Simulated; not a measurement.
# Calculated records

```
! title: (CdS)2(CdSe)2 [0001] superlattice, started as wurtzite: from the cell to its phonons
! method: DFT PBEsol, scalar-relativistic, plane waves, PAW
! program: unnamed code
! settings of one run: cutoff 420 eV, 6×6×2 k-mesh, fixed occupations
! cost: 5 runs, 36 min in all on 8 threads of Intel Xeon Platinum 8259CL at 2.50GHz (Skylake/Cascade Lake), shared host (the runs of this entry)
! notes: The structure was built from a prototype and need not be the compound’s stable phase. The starting cell was built on a prototype and not taken from a measurement, so the phase need not exist. These are harmonic frequencies at zero temperature: anharmonic shifts, linewidths and thermal expansion are left out.
! space group after relaxation (within 0.01 Å): P3m1
! volume per atom: 26.4 Å³
! gap on the k-mesh: 0.630 eV
! highest optical mode at the zone centre (no LO-TO term): 288 cm⁻¹
! lowest optical zone-centre mode: 28.5 cm⁻¹
! imaginary modes at Γ (the only wavevector solved): none
CELL_PARAMETERS angstrom
4.21162 0.00000 0.00000
-2.10581 3.64737 0.00000
0.00000 0.00000 13.73566
ATOMIC_POSITIONS crystal
Cd 0.33333 0.66667 0.01046
Cd 0.66667 0.33333 0.24959
Cd 0.33333 0.66667 0.48910
Cd 0.66667 0.33333 0.75001
S 0.33333 0.66667 0.19420
S 0.66667 0.33333 0.43385
Se 0.33333 0.66667 0.68126
Se 0.66667 0.33333 0.94152
```

[Logs are printed without paths, hosts, clocks, repeated set-up lines and the standing remarks that a program may print on its own settings, such as how far it seeks lower states.]

[Hosts, paths, dates, database ids (printed as entryN), source tags and the programs' standing remarks are cut or masked in the printed files.]
